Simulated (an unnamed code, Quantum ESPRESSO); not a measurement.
**CuSb (Pm-3m): what goes wrong in a phonon run**

Wanted: the program's answer to mistakes in the inputs for CuSb (Pm-3m).

Calculated with Quantum ESPRESSO 7.5; DFT PBE, scalar-relativistic, plane waves, GBRV ultrasoft pseudopotentials.

The structure was built from a prototype and need not be the compound's stable phase.

## 1. The starting structure

It takes space group Pm-3m (No. 221, cubic). The conventional cell has a = 3.386 Å, b = 3.386 Å, c = 3.386 Å, α = 90.00°, β = 90.00°, γ = 90.00°. Nearest to Cu lie 8 Sb at 2.93 Å. Nearest to Sb lie 8 Cu at 2.93 Å. Farther neighbours are not listed.

As a file:

```cif
data_structure
_symmetry_space_group_name_H-M 'Pm-3m'
_symmetry_Int_Tables_number 221
_cell_length_a 3.3865
_cell_length_b 3.3865
_cell_length_c 3.3865
_cell_angle_alpha 90.000
_cell_angle_beta 90.000
_cell_angle_gamma 90.000
_cell_volume 38.84
loop_
_atom_site_label
_atom_site_type_symbol
_atom_site_symmetry_multiplicity
_atom_site_Wyckoff_symbol
_atom_site_fract_x
_atom_site_fract_y
_atom_site_fract_z
_atom_site_occupancy
Cu1 Cu 1 a 0.00000 0.00000 0.00000 1
Sb1 Sb 1 b 0.50000 0.50000 0.50000 1
```

## 2. Ground state

The response is built on this ground state, so it is converged far tighter than an energy would need. Occupations are smeared.

Contents of scf.in:

```
 &control
    calculation='scf',
    prefix='x',
    outdir='./tmp',
    pseudo_dir='./pseudo',
    tprnfor=.true.,
    tstress=.true.,
 /
 &system
    ibrav=1,
    celldm(1)=6.39952737,
    nat=2,
    ntyp=2,
    ecutwfc=45.0,
    ecutrho=270.0,
    occupations='smearing',
    smearing='mv',
    degauss=0.02,
 /
 &electrons
    conv_thr=1.0d-12,
    mixing_beta=0.7,
    electron_maxstep=100,
 /
ATOMIC_SPECIES
 Cu     63.5460  Cu.upf
 Sb    121.7600  Sb.upf
ATOMIC_POSITIONS crystal
 Cu     0.000000000   0.000000000   0.000000000
 Sb     0.500000000   0.500000000   0.500000000
K_POINTS automatic
 12 12 12 0 0 0
```

Started as:

```
> OMP_NUM_THREADS=1 mpirun -n 4 pw.x -nk 4 -in scf.in > scf.out
```

The log of the run:

```text
[banners, grids, parts of the stress and lines that vanish by symmetry left out]
Program PWSCF v.7.5
     bravais-lattice index     =            1
     lattice parameter (alat)  =       6.3995  a.u.
[...]
kinetic-energy cutoff     =      45.0000  Ry
     charge density cutoff     =     270.0000  Ry
     scf convergence threshold =      1.0E-12
[...]
Exchange-correlation=  SLA  PW   PBX  PBC
                           (   1   4   3   4   0   0   0)
[...]
48 Sym. Ops., with inversion, found
[...]
number of k points=    84  Marzari-Vanderbilt smearing, width (Ry)=  0.0200
[...]
End of self-consistent calculation
[...]
the Fermi energy is    13.4178 ev
!    total energy              =    -588.68833821 Ry
[...]
convergence has been achieved in  27 iterations
[...]
atom    1 type  1   force =     0.00000000    0.00000000    0.00000000
     atom    2 type  2   force =     0.00000000    0.00000000    0.00000000
     Total force =     0.000000     Total SCF correction =     0.000000
[...]
total   stress  (Ry/bohr**3)                   (kbar)     P=       -1.85
[...]
XML data file, charge density, pseudopotentials, collected wavefunctions

   JOB DONE.
```

Run time: 13 s. Hardware: 4 MPI ranks of Intel Xeon 6975P-C (Granite Rapids), shared host; 52 s of CPU time.

This step gave:

| Quantity | Value |
| --- | --- |
| volume per atom | 19.42 Å³ |
| pressure | -0.1850 GPa |
| gap on the k-mesh | 0 eV |

The cell stands at -0.18 GPa, close enough for phonons.

## 3. Zone-centre response

At q = 0 one unit cell holds all displacements; symmetry groups them into irreducible representations that are solved one by one. With smeared occupations no response to a homogeneous field can be asked.

Contents of ph.in:

```
phonons
 &inputph
    prefix='x',
    outdir='./tmp',
    fildyn='g.dyn',
    tr2_ph=1.0d-18,
    alpha_mix(1)=0.4,
    nmix_ph=8,
 /
0.000000000000 0.000000000000 0.000000000000
```

Started as:

```
> OMP_NUM_THREADS=1 mpirun -n 4 ph.x -nk 4 -in ph.in > ph.out
```

The log of the run:

```text
[banners, grids, parts of the stress and lines that vanish by symmetry left out]
[banner, memory and clock lines left out]
Program PHONON v.7.5

     ./tmp/x.save/

     IMPORTANT: XC functional enforced from input :
     Exchange-correlation= PBE
                           (   1   4   3   4   0   0   0)
     Any further DFT definition will be discarded
     Please, verify this is what you really want

     G-vector sticks info

     Check: negative core charge=   -0.000005
     Reading collected, re-writing distributed wavefunctions in ./tmp/

     Number and degeneracy of irreps per q-point
       N         xq(1)         xq(2)         xq(3)   N irreps
       1   0.000000000   0.000000000   0.000000000       2
        3   3

     Calculation of q =    0.0000000   0.0000000   0.0000000

     phonons

     bravais-lattice index     =            1
     lattice parameter (alat)  =       6.3995  a.u.
     unit-cell volume          =     262.0859 (a.u.)^3
     number of atoms/cell      =            2
     number of atomic types    =            2
     kinetic-energy cut-off    =      45.0000  Ry
     charge density cut-off    =     270.0000  Ry
     convergence threshold     =      1.0E-18
     beta                      =       0.4000
     number of iterations used =            8
     Exchange-correlation= PBE
                           (   1   4   3   4   0   0   0)

     celldm(1)=    6.39953  celldm(2)=    0.00000  celldm(3)=    0.00000
     celldm(4)=    0.00000  celldm(5)=    0.00000  celldm(6)=    0.00000

     crystal axes: (cart. coord. in units of alat)
               a(1) = (  1.0000  0.0000  0.0000 )
               a(2) = (  0.0000  1.0000  0.0000 )
               a(3) = (  0.0000  0.0000  1.0000 )

     reciprocal axes: (cart. coord. in units 2 pi/alat)
               b(1) = (  1.0000  0.0000  0.0000 )
               b(2) = (  0.0000  1.0000  0.0000 )
               b(3) = (  0.0000  0.0000  1.0000 )

     Atoms inside the unit cell:

     Cartesian axes

     site n.  atom      mass           positions (alat units)
        1  Cu     63.5460   tau(    1) = (    0.00000    0.00000    0.00000  )
        2  Sb    121.7600   tau(    2) = (    0.50000    0.50000    0.50000  )

     Computing dynamical matrix for
                    q = (   0.0000000   0.0000000   0.0000000 )

     49 Sym.Ops. (with q -> -q+G )

     G cutoff =  280.0914  (  19597 G-vectors)     FFT grid: ( 36, 36, 36)
     G cutoff =  186.7276  (  10779 G-vectors)  smooth grid: ( 27, 27, 27)

     number of k points=    84  Marzari-Vanderbilt smearing, width (Ry)=  0.0200
                       cart. coord. in units 2pi/alat
        k(    1) = (   0.0000000   0.0000000   0.0000000), wk =   0.0011574
        k(    2) = (   0.0000000   0.0000000   0.0833333), wk =   0.0069444
        k(    3) = (   0.0000000   0.0000000   0.1666667), wk =   0.0069444
        [... further k-points left out ...]

     PseudoPot. # 1 for Cu read from file:
     ./pseudo/Cu.upf
     Pseudo is Ultrasoft + core correction, Zval = 19.0
     Using radial grid of  867 points,  6 beta functions with:
                l(1) =   0
                l(2) =   0
                l(3) =   1
                l(4) =   1
                l(5) =   2
                l(6) =   2
     Q(r) pseudized with  8 coefficients,  rinner =    1.150   1.150   1.150
                                                       1.150   1.150

     PseudoPot. # 2 for Sb read from file:
     ./pseudo/Sb.upf
     Pseudo is Ultrasoft + core correction, Zval = 15.0
     Using radial grid of  891 points,  6 beta functions with:
                l(1) =   0
                l(2) =   0
                l(3) =   1
                l(4) =   1
                l(5) =   2
                l(6) =   2
     Q(r) pseudized with  8 coefficients,  rinner =    1.350   1.350   1.350
                                                       1.350   1.350

     Mode symmetry, O_h (m-3m)  point group:

     Atomic displacements:
     There are    2 irreducible representations

     Representation     1      3 modes -  To be done

     Representation     2      3 modes -  To be done

     Alpha used in Ewald sum =   2.5000

     Representation #   1 modes #   1   2   3

     Self-consistent Calculation
      iter #   1   av.it.:   9.0
      thresh= 1.000E-02 alpha_mix =  0.400 |ddv_scf|^2 =  5.612E-06
      iter #   2   av.it.:  14.6
      thresh= 2.369E-04 alpha_mix =  0.400 |ddv_scf|^2 =  2.728E-07
      iter #   3   av.it.:  14.9
      thresh= 5.223E-05 alpha_mix =  0.400 |ddv_scf|^2 =  1.046E-08
      iter #   4   av.it.:  16.3
      thresh= 1.023E-05 alpha_mix =  0.400 |ddv_scf|^2 =  2.647E-10
      iter #   5   av.it.:  16.5
      thresh= 1.627E-06 alpha_mix =  0.400 |ddv_scf|^2 =  5.325E-12
      iter #   6   av.it.:  15.7
      thresh= 2.308E-07 alpha_mix =  0.400 |ddv_scf|^2 =  1.119E-12
      iter #   7   av.it.:  16.0
      thresh= 1.058E-07 alpha_mix =  0.400 |ddv_scf|^2 =  2.337E-15
      iter #   8   av.it.:  16.9
      thresh= 4.834E-09 alpha_mix =  0.400 |ddv_scf|^2 =  1.670E-16
      iter #   9   av.it.:  16.7
      thresh= 1.292E-09 alpha_mix =  0.400 |ddv_scf|^2 =  3.940E-18
      iter #  10   av.it.:  17.5
      thresh= 1.985E-10 alpha_mix =  0.400 |ddv_scf|^2 =  6.458E-20

     End of self-consistent calculation

     Convergence has been achieved

     Representation #   2 modes #   4   5   6

     Self-consistent Calculation
      iter #   1   av.it.:  10.5
      thresh= 1.000E-02 alpha_mix =  0.400 |ddv_scf|^2 =  1.616E-05
      iter #   2   av.it.:  15.0
      thresh= 4.020E-04 alpha_mix =  0.400 |ddv_scf|^2 =  2.069E-06
      iter #   3   av.it.:  15.4
      thresh= 1.438E-04 alpha_mix =  0.400 |ddv_scf|^2 =  8.150E-08
      iter #   4   av.it.:  16.6
      thresh= 2.855E-05 alpha_mix =  0.400 |ddv_scf|^2 =  1.013E-09
      iter #   5   av.it.:  16.8
      thresh= 3.182E-06 alpha_mix =  0.400 |ddv_scf|^2 =  2.345E-11
      iter #   6   av.it.:  15.9
      thresh= 4.842E-07 alpha_mix =  0.400 |ddv_scf|^2 =  4.638E-12
      iter #   7   av.it.:  16.6
      thresh= 2.153E-07 alpha_mix =  0.400 |ddv_scf|^2 =  5.894E-14
      iter #   8   av.it.:  17.3
      thresh= 2.428E-08 alpha_mix =  0.400 |ddv_scf|^2 =  2.261E-16
      iter #   9   av.it.:  16.6
      thresh= 1.504E-09 alpha_mix =  0.400 |ddv_scf|^2 =  6.312E-17
      iter #  10   av.it.:  16.2
      thresh= 7.945E-10 alpha_mix =  0.400 |ddv_scf|^2 =  2.192E-19

     End of self-consistent calculation

     Convergence has been achieved

     Number of q in the star =    1
     List of q in the star:
          1   0.000000000   0.000000000   0.000000000

     Diagonalizing the dynamical matrix

     q = (    0.000000000   0.000000000   0.000000000 )

 **************************************************************************
     freq (    1) =       0.133854 [THz] =       4.464876 [cm-1]
     freq (    2) =       0.133854 [THz] =       4.464876 [cm-1]
     freq (    3) =       0.133854 [THz] =       4.464876 [cm-1]
     freq (    4) =       1.828096 [THz] =      60.978723 [cm-1]
     freq (    5) =       1.828096 [THz] =      60.978723 [cm-1]
     freq (    6) =       1.828096 [THz] =      60.978723 [cm-1]
 **************************************************************************

     Mode symmetry, O_h (m-3m)  point group:

     freq (   1-   3) =          4.5  [cm-1]   --> T_1u G_15  G_4- I
     freq (   4-   6) =         61.0  [cm-1]   --> T_1u G_15  G_4- I
```

Run time: 2 min. Hardware: 4 MPI ranks.

Numbers from this step:

| Item | Value |
| --- | --- |
| largest acoustic frequency at the zone centre before the sum rule | 4.46 cm⁻¹ |
| highest optical zone-centre mode (no LO-TO term) | 60.98 cm⁻¹ |
| lowest optical zone-centre mode | 60.98 cm⁻¹ |

The acoustic modes at Γ come out as far as 4.5 cm⁻¹ from zero, where they should vanish, a small numerical error.

## 4. Self-consistent run for the response: a potential file that isn't there

A fault is put into the input on purpose.

Changes to scf.in since step 2:

```diff
@@ -20,8 +20,8 @@
  &electrons
-    conv_thr=1.0d-12,
+    conv_thr=1.0d-10,
     mixing_beta=0.7,
-    electron_maxstep=100,
+    electron_maxstep=60,
  /
 ATOMIC_SPECIES
- Cu     63.5460  Cu.upf
+ Cu     63.5460  Cu.UPF
  Sb    121.7600  Sb.upf
```

Started as:

```
> OMP_NUM_THREADS=1 mpirun -n 4 pw.x -nk 4 -in scf.in > scf.out
```

The log of the run:

```text
[banner, memory and clock lines left out]
Program PWSCF v.7.5

 %%%%%%%%%%%%%%%%%%%%%%%%%%%%%%%%%%%%%%%%%%%%%%%%%%%%%%%%%%%%%%%%%%%%%%%%%%%%%%
     Error in routine readpp (1):
     file ./pseudo/Cu.UPF not found
 %%%%%%%%%%%%%%%%%%%%%%%%%%%%%%%%%%%%%%%%%%%%%%%%%%%%%%%%%%%%%%%%%%%%%%%%%%%%%%

     stopping ...
```

The job ended after 0.68 s (4 MPI ranks).

The program refused the input: “Error in routine readpp (1): file ./pseudo/Cu.UPF not found”.

The fault: a potential file that isn't there.

File names are case-sensitive and are looked up in pseudo_dir.

## 5. Self-consistent run for the response: a smearing far too narrow for the mesh

Changes to scf.in since step 4:

```diff
@@ -17,3 +17,3 @@
     smearing='mv',
-    degauss=0.02,
+    degauss=5.0d-04,
  /
@@ -25,3 +25,3 @@
 ATOMIC_SPECIES
- Cu     63.5460  Cu.UPF
+ Cu     63.5460  Cu.upf
  Sb    121.7600  Sb.upf
```

The log of the run:

```text
[banners, grids, parts of the stress and lines that vanish by symmetry left out]
[banner, memory and clock lines left out]
Program PWSCF v.7.5

[...]
kinetic-energy cutoff     =      45.0000  Ry
     charge density cutoff     =     270.0000  Ry
     scf convergence threshold =      1.0E-10
[...]
Exchange-correlation=  SLA  PW   PBX  PBC
                           (   1   4   3   4   0   0   0)
[...]
48 Sym. Ops., with inversion, found
[...]
number of k points=    84  Marzari-Vanderbilt smearing, width (Ry)=  0.0005
[...]
End of self-consistent calculation
[...]
the Fermi energy is    13.4279 ev
!    total energy              =    -588.68824255 Ry
[...]
convergence has been achieved in  32 iterations
[...]
atom    1 type  1   force =     0.00000000    0.00000000    0.00000000
     atom    2 type  2   force =     0.00000000    0.00000000    0.00000000
     Total force =     0.000000     Total SCF correction =     0.000000
[...]
total   stress  (Ry/bohr**3)                   (kbar)     P=       -3.24
[...]
XML data file, charge density, pseudopotentials, collected wavefunctions
```

Elapsed: 15 s, on 4 MPI ranks; 60 s of CPU time.

The program raised no error, yet the settings are not those of a careful run.

The fault: a smearing far too narrow for the mesh; the pressure is -0.324 GPa against -0.1850 GPa in the sound run.

With so few points the Fermi surface is sampled by chance; width and mesh have to be chosen together.

(Part 1 of 2 ends here.)

[Host names and launcher messages were left out of these logs when they were recorded.]

[Logs are printed without paths, hosts, clocks, repeated set-up lines and the standing remarks that a program may print on its own settings, such as how far it seeks lower states.]

[Hosts, paths, dates, database ids (printed as entryN), source tags and the programs' standing remarks are cut or masked in the printed files.]
